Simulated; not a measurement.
# Quasiparticle gap of In2GaAsP2 (zincblende [001] superlattice)

Aim: the quasiparticle gap of In2GaAsP2 (zincblende [001] superlattice), starting from PBEsol.

Calculated with an electronic-structure code; PBEsol, then G0W0 on it, plane waves, PAW.

## Step 1: The starting structure

The cell holds 12 atoms: 4 In, 4 P, 2 Ga and 2 As. Cell: a = 4.105 Å, b = 4.098 Å, c = 17.447 Å, α = 90.0°, β = 90.0°, γ = 90.0°. It derives from InP. Regions: InP, 8 atoms (4 In and 4 P); GaAs, 4 atoms (2 Ga and 2 As). The structure's axis is c.

The structure was relaxed with PBEsol. The runs that relaxed it are not among those shown.

The logs state that the PAW files were generated under PBE.

## Step 2: The PBEsol band structure

Levels along a band path and on the mesh show where this functional puts the band edges.

This step: DFT, PBEsol, plane waves, PAW; PAW set soft_1.

input.yaml

```yaml
crystal:
  lattice:
    - [4.1050956851, 0.0, 0.0]
    - [0.0, 4.0979990123, 0.0]
    - [0.0, 0.0, 17.4471179195]
  atoms:
    - { symbol: In, position: [0.0, 0.0, 0.0432998252] }
    - { symbol: P, position: [0.5, 0.0, 0.1285604049] }
    - { symbol: In, position: [0.5, 0.5, 0.214242971] }
    - { symbol: P, position: [0.0, 0.5, 0.2995325205] }
    - { symbol: In, position: [0.0, 0.0, 0.3850873542] }
    - { symbol: P, position: [0.5, 0.0, 0.4703928328] }
    - { symbol: In, position: [0.5, 0.5, 0.5558772797] }
    - { symbol: P, position: [0.0, 0.5, 0.6418374433] }
    - { symbol: Ga, position: [0.0, 0.0, 0.7146634203] }
    - { symbol: As, position: [0.5, 0.0, 0.7936238232] }
    - { symbol: Ga, position: [0.5, 0.5, 0.8728798871] }
    - { symbol: As, position: [0.0, 0.5, 0.951137708] }
kpoints:
  mp_grid: { grid: [6, 6, 2] }
  band_path:
    path:
      - [[0.0, 0.0, 0.0], [0.5, 0.0, 0.0], [0.5, 0.5, 0.0], [0.0, 0.5, 0.0], [0.0, 0.0, 0.0], [0.0, 0.0, 0.5], [0.5, 0.0, 0.5], [0.5, 0.5, 0.5], [0.0, 0.5, 0.5], [0.0, 0.0, 0.5]]
      - [[0.5, 0.0, 0.0], [0.5, 0.0, 0.5]]
      - [[0.0, 0.5, 0.0], [0.0, 0.5, 0.5]]
      - [[0.5, 0.5, 0.0], [0.5, 0.5, 0.5]]
    npoints: 10
hamiltonian:
  xc: pbesol
  pseudopotentials: { kind: paw, paw: { folder: soft_1 }, xc_functional: pbe }
scf:
  occupations: { method: fermi_dirac, width: 0.02 }
  n_extra_bands: 8
output:
  eigenvalues: true
  write_density: true
  write_potential: true
  elf: true
  volumetric_format: npy
```

Command:

```
> dft run input.yaml --threads 3 --pin off --max-ram 92160MiB --backend cuda --events-out ev --progress --plain --runs-dir out --devices 1 --max-vram 13GiB
```

Numbers of over 12 decimals in the logs are rounded to 6 here.

Log:

```text
scf.n_extra_bands = 8 over 64 filled bands (N_el = 128.0): the run solves 72 bands
GPUs: using 1 of 1 available (devices: 1).
Engine: dft, x86_64-unknown-linux-gnu
Pseudopotentials: kind: paw
Pseudopotential: In, paw, valence charge 13, recommended cutoff 420 eV (normal), soft_1/In.paw
Pseudopotential: P, paw, valence charge 5, recommended cutoff 420 eV (normal), soft_1/P.paw
Pseudopotential: Ga, paw, valence charge 13, recommended cutoff 420 eV (normal), soft_1/Ga.paw
Pseudopotential: As, paw, valence charge 15, recommended cutoff 420 eV (normal), soft_1/As.paw
Functional definition: PBEsol
  exchange = pbesol_x
  correlation = pbesol_c
device memory: the entry about to start is reckoned to put 6.1 GiB on a device that reports 41.1 GiB free (of which the cap on the GPU budget leaves the run 13.0 GiB)
GPU FFT provider: cuFFT
GPU libraries: cuBLAS 13.8.2, cuFFT 12.4.0, cuSOLVER 12.3.4
Crystal: 12 atoms, lattice volume = 293.507 Å³
Basis set: ecut = 420 eV, 5739 PW (Γ)
Bands: 72, of which v1, the nominal top of the filled ones, is band 64 counted from 1 (63 counted from 0)
Symmetry: 4 space group operations
Space group: Pmm2 (ITA 25), of the structure as read, at distance tolerance 6.6e-5 Å
k-points: 32 of 72
Non-local potential: In, projectors of the file, l = 0: 2, l = 1: 2, l = 2: 2, l = 3: 1
Non-local potential: P, projectors of the file, l = 0: 2, l = 1: 2, l = 2: 1
Non-local potential: Ga, projectors of the file, l = 0: 2, l = 1: 2, l = 2: 3, l = 3: 1
Non-local potential: As, projectors of the file, l = 0: 2, l = 1: 2, l = 2: 3, l = 3: 1
PAW form: soft (Blöchl's): semilocal exchange-correlation on the pseudo side does not see the compensation charge
PAW frozen core: In, regenerated for the run's functional, and the local potential with it (the file was generated under x = pbe(κ = 0.804, μ = 0.219515), c = pbe(β = 0.066725))
PAW frozen core: P, regenerated for the run's functional, and the local potential with it (the file was generated under x = pbe(κ = 0.804, μ = 0.219515), c = pbe(β = 0.066725))
PAW frozen core: Ga, regenerated for the run's functional, and the local potential with it (the file was generated under x = pbe(κ = 0.804, μ = 0.219515), c = pbe(β = 0.066725))
PAW frozen core: As, regenerated for the run's functional, and the local potential with it (the file was generated under x = pbe(κ = 0.804, μ = 0.219515), c = pbe(β = 0.066725))
PAW one-centre angular grid: In, 590 points (default); XC on 64 Gauss nodes
PAW one-centre angular grid: P, 110 points (default); XC on 64 Gauss nodes
PAW one-centre angular grid: Ga, 590 points (default); XC on 64 Gauss nodes
PAW one-centre angular grid: As, 590 points (default); XC on 64 Gauss nodes
Initial density: superposition of atomic densities (chi_scale 0.1, normalization cell, long waves 7 % of neutral atoms (reshape's long-wave potential 1.07 eV rms, cloud 2.61 Å wide))
Initial wavefunctions: pseudopotential atomic-orbital guess
GPU buffer pool allocated for 108000 grid points (all kernels)
GPU transforms: local potential and band sums: pruned to the plane-wave sphere, on 27×27×120
Functional: x = pbesol(κ = 0.804, μ = 0.123457), c = pbesol(β = 0.046)
SCF iter   1: F=—  HF=-42179.411005 eV  |F-HF|=—  |Δ(HF+E_count)|=         —  Δρ=3.62e-2  dr2=1.38e1  ethr=3.10e-3  ⟨swp⟩=8.4  Hψ=10775  notcnv=0
preconditioner: auto → Kerker (q_TF=auto, 2.376 Å⁻¹)  [metal: Δε(μ)=0.041 eV  Ē_g=12.509 eV  σ=0.020 eV  W_gap=0.43  n_scr=76 (ndim 8)  ℏωp=22.5 eV  f_vac=0.000  D(μ)=3.47/eV (n_scr^D=8)]
SCF iter   2: F=—  HF=-42178.384756 eV  |F-HF|=—  |Δ(HF+E_count)|=    1.03e0  Δρ=2.26e-2  dr2=7.73e0  ethr=3.10e-3  ⟨swp⟩=2.0  Hψ=3132  notcnv=0  defer=71
preconditioner: auto → Resta (q_TF=auto, 2.376 Å⁻¹)  ε∞=4.2  [insulator: Δε(μ)=0.181 eV  Ē_g=12.690 eV  σ=0.020 eV  W_gap=0.54  n_scr=76 (ndim 8)  ℏωp=22.5 eV  f_vac=0.000  D(μ)=1.01/eV (n_scr^D=4)  ε∞_Penn≈4.2]
SCF iter   3: F=—  HF=-42177.471491 eV  |F-HF|=—  |Δ(HF+E_count)|=   9.13e-1  Δρ=8.55e-3  dr2=6.51e-1  ethr=3.10e-3  ⟨swp⟩=4.9  Hψ=6106  notcnv=0  defer=78
SCF iter   4: F=—  HF=-42177.344025 eV  |F-HF|=—  |Δ(HF+E_count)|=   1.27e-1  Δρ=3.00e-3  dr2=4.69e-2  ethr=5.09e-4  ⟨swp⟩=3.2  Hψ=5178  notcnv=0  defer=86
SCF iter   5: F=—  HF=-42177.348300 eV  |F-HF|=—  |Δ(HF+E_count)|=   4.27e-3  Δρ=1.93e-3  dr2=1.43e-2  ethr=3.66e-5  ⟨swp⟩=3.1  Hψ=4277  notcnv=0  defer=86
SCF iter   6: F=—  HF=-42177.343404 eV  |F-HF|=—  |Δ(HF+E_count)|=   4.90e-3  Δρ=4.83e-4  dr2=8.37e-4  ethr=1.12e-5  ⟨swp⟩=3.0  Hψ=4201  notcnv=0  defer=86
SCF iter   7: F=—  HF=-42177.343369 eV  |F-HF|=—  |Δ(HF+E_count)|=   3.49e-5  Δρ=1.70e-4  dr2=1.22e-4  ethr=6.54e-7  ⟨swp⟩=2.0  Hψ=4271  notcnv=0  defer=86
SCF iter   8: F=—  HF=-42177.343506 eV  |F-HF|=—  |Δ(HF+E_count)|=   1.36e-4  Δρ=6.29e-5  dr2=2.46e-5  ethr=9.55e-8  ⟨swp⟩=2.0  Hψ=4267  notcnv=0  defer=86
SCF iter   9: F=—  HF=-42177.344058 eV  |F-HF|=—  |Δ(HF+E_count)|=   5.52e-4  Δρ=2.11e-5  dr2=2.19e-6  ethr=1.92e-8  ⟨swp⟩=2.0  Hψ=4354  notcnv=0  defer=86
SCF iter  10: F=—  HF=-42177.344059 eV  |F-HF|=—  |Δ(HF+E_count)|=   1.48e-6  Δρ=7.86e-6  dr2=8.48e-7  ethr=1.71e-9  ⟨swp⟩=2.4  Hψ=3926  notcnv=0  defer=86
SCF iter  11: F=-42177.344059 eV  HF=-42177.344059 eV  |F-HF|=8.00e-9  |Δ(HF+E_count)|=   8.12e-8  Δρ=3.25e-6  dr2=5.87e-8  ethr=7.81e-11  ⟨swp⟩=12.1  Hψ=10378  notcnv=0
SCF 1 converged in 11 iterations: F = -42177.344059 eV  dr2 = 5.87e-8
  greatest PAW one-centre occupation: 0.999 electrons in one spin orbital (limit 2), on the As atom at site 9 (counted from 0), in its partial waves of l = 2
device memory: the entry about to start is reckoned to put 5.2 GiB on a device that reports 41.6 GiB free (of which the cap on the GPU budget leaves the run 13.0 GiB)
NSCF: frozen V_eff on 124 k-points
SCF converged after 11 iterations
Free energy (F): -42177.344059 eV
Harris-Foulkes:  -42177.344059 eV  (|F-HF|=8.00e-9)
Internal energy: -42177.344058 eV  (E = F + TS)
E sigma→0 (E₀):  -42177.344058 eV
Entropy (-TS):   -0.000001 eV (-0.000 meV/atom)
Fermi energy:    7.407263 eV
--- Per-component energies (eV) ---
  E_band       = -877.632586
  E_kinetic    = 1569.568189
  E_local      = -16657.269941  (includes V_loc(G=0)·N_el)
  E_nonlocal   = 476.163944
  E_hartree    = 8389.515468
  E_xc         = -1119.219074
  E_vxc        = -860.268479  (∫ρ·V_xc dr)
  E_paw        = -26574.177875  (= ΣΔE_a)
  E_vpaw       = -2184.871031  (= ΣTr[D̂ρ^β])
  E_aug_tail   = 0.000114  (compensation charges beyond the density's cutoff)
  E_ewald      = -8266.711700
  E_core_change = 4.786817  (= ΣΔE_core)
  E_smearing   = -0.000001  (= −TS)
  E_closure    = -0.000000  (closes the sum)
  Σ components = -42177.344059   (vs F -42177.344059, Δ=0.00e0)
--- Band table (eV; the first three rows and the last of 32) ---
  k-point 0: bands = [... 60 lower, 6.4103, 7.0808, 7.1321, 7.2255, 7.5884, 8.5052, 8.6583, 8.9662, ... 4 higher]
  k-point 1: bands = [... 60 lower, 6.7176, 6.7638, 6.9280, 7.0918, 8.3327, 8.5777, 8.7250, 8.8016, ... 4 higher]
  k-point 2: bands = [... 60 lower, 6.3432, 6.4005, 6.6201, 7.0235, 8.7906, 8.9234, 9.1416, 9.3517, ... 4 higher]
  k-point 31: bands = [... 60 lower, 4.5254, 4.5698, 4.5731, 4.5755, 9.0287, 9.0883, 9.1866, 9.2277, ... 4 higher]
```

The job ended after 16 s (1 × NVIDIA H100 80GB HBM3 (shared by 6 runs) with 3 threads of AMD EPYC 7R13 (Zen 3), shared host; peak memory 1.2 GiB; 21 s of CPU time).

This step gave:

```yaml
filled_bands: 64
gap: 0.3629 eV
valence_top_at: Γ
conduction_bottom_at: Γ
least_direct_gap: 0.3629 eV
```

Over mesh and path the gap is 0.363 eV, direct, at k = Γ.

The electronic bands at the labelled points (eV, zero at the top of the highest nominally filled band):

```
    point  band 61  band 62  band 63  band 64  band 65  band 66  band 67  band 68
        Γ    -0.82    -0.14    -0.09     0.00     0.36     1.28     1.43     1.74
  halfway    -0.84    -0.79    -0.76    -0.21     1.38     1.56     1.92     2.08
        X    -1.10    -1.09    -1.08    -0.62     1.33     1.49     1.78     1.80
  halfway    -1.93    -1.91    -1.81    -1.73     2.29     2.34     2.44     2.48
        S    -2.54    -2.53    -2.52    -2.52     1.43     1.44     1.87     1.87
  halfway    -1.94    -1.91    -1.81    -1.76     2.29     2.30     2.45     2.48
        Y    -1.15    -1.11    -1.10    -1.09     1.44     1.47     1.76     1.79
  halfway    -0.87    -0.86    -0.74    -0.35     1.42     1.60     1.95     2.11
        Γ    -0.82    -0.14    -0.09     0.00     0.36     1.28     1.43     1.74
  halfway    -0.65    -0.58    -0.16    -0.06     0.78     1.29     1.42     1.78
        Z    -0.51    -0.46    -0.30    -0.13     1.11     1.35     1.50     1.58
  halfway    -0.93    -0.78    -0.62    -0.25     1.42     1.67     1.85     2.22
        U    -1.10    -1.09    -1.07    -0.62     1.01     1.09     2.14     2.31
  halfway    -2.07    -1.97    -1.81    -1.76     2.14     2.21     2.26     2.34
        R    -2.70    -2.66    -2.65    -2.65     1.80     1.86     1.96     2.00
  halfway    -2.08    -2.06    -1.82    -1.78     2.15     2.15     2.30     2.32
        T    -1.11    -1.11    -1.10    -1.08     1.06     1.06     2.28     2.30
  halfway    -0.93    -0.75    -0.57    -0.47     1.48     1.73     1.87     2.20
        Z    -0.51    -0.46    -0.30    -0.13     1.11     1.35     1.50     1.58
jump to X    -1.10    -1.09    -1.08    -0.62     1.33     1.49     1.78     1.80
  halfway    -1.10    -1.09    -1.07    -0.62     1.14     1.24     1.99     2.07
        U    -1.10    -1.09    -1.07    -0.62     1.01     1.09     2.14     2.31
jump to Y    -1.15    -1.11    -1.10    -1.09     1.44     1.47     1.76     1.79
  halfway    -1.15    -1.11    -1.10    -1.08     1.21     1.22     2.05     2.06
        T    -1.11    -1.11    -1.10    -1.08     1.06     1.06     2.28     2.30
jump to S    -2.54    -2.53    -2.52    -2.52     1.43     1.44     1.87     1.87
```

Electrostatic potential energy in the ca plane at fractional y = 0.000, with atoms of In and P and Ga and As within 0.2 Å of it. With pseudopotentials it is smooth inside the atoms' cores, unlike the true potential.

Ten even steps from '0' (-36 eV) to '9' (12 eV), each cell a mean:
```
21115899999999721115899999999799978999999997
53247899999999853247899999999878778999999998
87787678999999987787668999999988876679999999
99984015899999999984014899999999857757999999
99971001899999999971001799999999769976999999
99971003899999999972002899999999759966999999
98886337999999998886336999999999865668999999
75568889999999975568889999999877788889999999
31126999999999841126999999999789978999999998
21115899999999721115899999998799988999999996
```
Columns run along c (17.4 Å; values clipped at the 3rd and 97th percentile), rows up along a (4.1 Å). Atoms in or near the plane, at fractional coordinates: In at (0.04, 0.00), P at (0.13, 0.50), In at (0.39, 0.00), P at (0.47, 0.50), Ga at (0.71, 0.00), As at (0.79, 0.50).

Valence density in the ca plane at fractional y = 0.000, with atoms of In and P and Ga and As within 0.2 Å of it. It is the smooth field of the valence electrons, not physical close to the nuclei.

Values in e/Å³, 6 rows by 16 columns, each cell a mean:
```
 4  2  0  0  0  1  4  0  0  0  0  7  0  0  0  0
 0  1  0  0  0  0  0  1  0  0  0  0  1  0  0  0
 0  1  0  0  0  0  0  0  0  0  0  0 12  3  0  0
 0  1  1  0  0  0  0  1  0  0  0  0  7  2  0  0
 1  1  0  0  0  0  1  0  0  0  0  1  0  0  0  0
 5  2  0  0  0  2  6  0  0  0  0 14  0  0  0  0
```
Columns run along c (17.4 Å), rows up along a (4.1 Å). Atoms in or near the plane, at fractional coordinates: In at (0.04, 0.00), P at (0.13, 0.50), In at (0.39, 0.00), P at (0.47, 0.50), Ga at (0.71, 0.00), As at (0.79, 0.50).

[end of part 1 of 2]

[Paths, hosts, dates, memory and timing lines, banners, echoed tables and standing remarks are left out of the program output.]

[Logs are printed without paths, hosts, clocks, repeated set-up lines and the standing remarks that a program may print on its own settings, such as how far it seeks lower states.]

[Runs of the session that timed out or met a known fault of the program may be left out.]

[Cells called generated may have been cut or substituted from an entry of the Crystallography Open Database or the Materials Project.]

[Hosts, paths, dates, database ids (printed as entryN), source tags and the programs' standing remarks are cut or masked in the printed files.]

[Where an RPA ε∞ is given, it is that of the G0W0 mesh and is not shown converged in it. Names of k-points follow the symmetry that the program found, which can be lower than the space group named. Band edges on a path are those of the sampled points; other points can move an edge, and change direct to indirect where valleys lie close.]

[Hybrid gaps are those of their k-mesh and are not shown converged in it.]
